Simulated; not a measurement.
### Simulated STM of Co monolayer on Cr(100), started antiferromagnetic

The cell holds 12 atoms: 10 Cr and 2 Co. Cell: a = 4.073 Å, b = 4.073 Å, c = 24.119 Å, α = 90.0°, β = 90.0°, γ = 90.0°. Vacuum lies along c.

```xyz
12
Lattice="4.0729 0.0000 0.0000 0.0000 4.0729 0.0000 0.0000 0.0000 24.1192" Properties=species:S:1:pos:R:3
Cr    0.0000    2.0365    8.5000
Cr    2.0365    0.0000    8.5000
Cr    0.0000    0.0000    9.9400
Cr    2.0365    2.0365    9.9400
Cr    0.0000    2.0365   11.3972
Cr    2.0365    0.0000   11.3972
Cr    0.0000    0.0000   12.8080
Cr    2.0365    2.0365   12.7957
Cr    0.0000    2.0365   14.2425
Cr    2.0365    0.0000   14.2425
Co    0.0000    0.0000   15.5128
Co    2.0365    2.0365   15.4549
```

```yaml
method: plane-wave DFT, PBE, built-in PAW; Tersoff-Hamann images (and 1 further level or step)
program: unnamed code
settings_of_one_run: cutoff 420 eV, 16×16×1 k-mesh, Fermi-Dirac occupations, smearing width 0.05 eV, collinear spin, surface Co monolayer on Cr(100), started antiferromagnetic, biases (-0.1, -0.5, -1, 0.1, 0.5, 1) V, heights (3.5) Å, PAW set soft 2, starting moments 2 2 -2 -2 2 2 -2 -2 2 2 3 -3 μB
cost: 4 runs, 32 min in all on 4 threads of AMD EPYC 9R14 (Zen 4), shared host (the runs of this entry)
notes: The run is spin-polarised, with a total moment of 4.25 μB a cell (absolute 17.54). The program’s warnings: moment headroom below auto and xc potential rough in thin density. Windows of 0.1 eV or less hold few states of the mesh, so their images are sensitive to sampling. The in-plane cell was held at the value typed in, not relaxed.
work_function: 4.52 eV
filled_states_sample_bias_minus_0p1_v_setpoint_the_mean_density_at_3p5_a: corrugation 0.088 Å, highest over Co
filled_states_sample_bias_minus_0p5_v_setpoint_the_mean_density_at_3p5_a: corrugation 0.10 Å, highest over Co
filled_states_sample_bias_minus_1_v_setpoint_the_mean_density_at_3p5_a: corrugation 0.078 Å, highest over Co
empty_states_sample_bias_plus_0p1_v_setpoint_the_mean_density_at_3p5_a: corrugation 0.18 Å, highest over Co
empty_states_sample_bias_plus_0p5_v_setpoint_the_mean_density_at_3p5_a: corrugation 0.081 Å, highest over Co
empty_states_sample_bias_plus_1_v_setpoint_the_mean_density_at_3p5_a: corrugation 0.13 Å, highest over Co
```

The bright spots lie over Co in the filled states and over Co in the empty states, with corrugations from 0.078 to 0.18 Å. Between 3 and 5 Å the density falls as exp(−2κz) with κ from 1.10 to 1.18 Å⁻¹, so the current drops by a factor of 9.0 to 10 per ångström.

[Logs are printed without paths, hosts, clocks, repeated set-up lines and the standing remarks that a program may print on its own settings, such as how far it seeks lower states.]

[Hosts, paths, dates, database ids (printed as entryN), source tags and the programs' standing remarks are cut or masked in the printed files.]
